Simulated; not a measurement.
```cif
data_bicl3
_symmetry_space_group_name_H-M 'P 1'
_symmetry_Int_Tables_number 1
_cell_length_a 6.9728
_cell_length_b 6.9728
_cell_length_c 21.1161
_cell_angle_alpha 90.000
_cell_angle_beta 90.000
_cell_angle_gamma 120.000
_cell_volume 889.10
loop_
_atom_site_label
_atom_site_type_symbol
_atom_site_fract_x
_atom_site_fract_y
_atom_site_fract_z
_atom_site_occupancy
Cl1 Cl 0.64606 0.00000 0.42622 1
Cl2 Cl 0.00000 0.64606 0.42622 1
Cl3 Cl 0.35394 0.35394 0.42622 1
Bi4 Bi 0.33333 0.66667 0.50000 1
Bi5 Bi 0.66667 0.33333 0.50000 1
Cl6 Cl 0.35394 0.00000 0.57378 1
Cl7 Cl 0.00000 0.35394 0.57378 1
Cl8 Cl 0.64606 0.64606 0.57378 1
_calc_subject 'BiCl3 monolayer in a perpendicular field'
_calc_method 'plane-wave DFT, PBE-D3(BJ), built-in PAW (set soft_1); PAW set soft_1 (and 1 further level or step)'
_calc_program 'unnamed code'
_calc_settings_of_one_run 'cutoff 420 eV, 12×12×1 k-mesh, smearing width 0.02585 eV, 1 layers, stack BiCl3 monolayer, PAW set soft 1'
_calc_cost '4 runs, 4.5 min in all on 2 threads of Intel Xeon Platinum 8375C at 2.90GHz (Ice Lake), shared host (the runs of this entry)'
_calc_notes 'The program’s warnings: xc potential rough in thin density. Semilocal functionals give gaps that are too small, and excitons are not included. Spin-orbit coupling is left out, which matters for the bands of elements this heavy.'
_calc_gap_without_field '3.43 eV'
_calc_ionisation_energy_upper_face '7.77 eV'
_calc_electron_affinity_upper_face '4.35 eV'
_calc_equivalent_conductor_thickness_atoms_held '4.23 Å'
```

[Logs are printed without paths, hosts, clocks, repeated set-up lines and the standing remarks that a program may print on its own settings, such as how far it seeks lower states.]

[Hosts, paths, dates, database ids (printed as entryN), source tags and the programs' standing remarks are cut or masked in the printed files.]

[Maps of the electrostatic potential energy from the program leave out the sawtooth potential of an applied field or a dipole correction, so their vacuum need not be flat; planar profiles and work functions include it.]
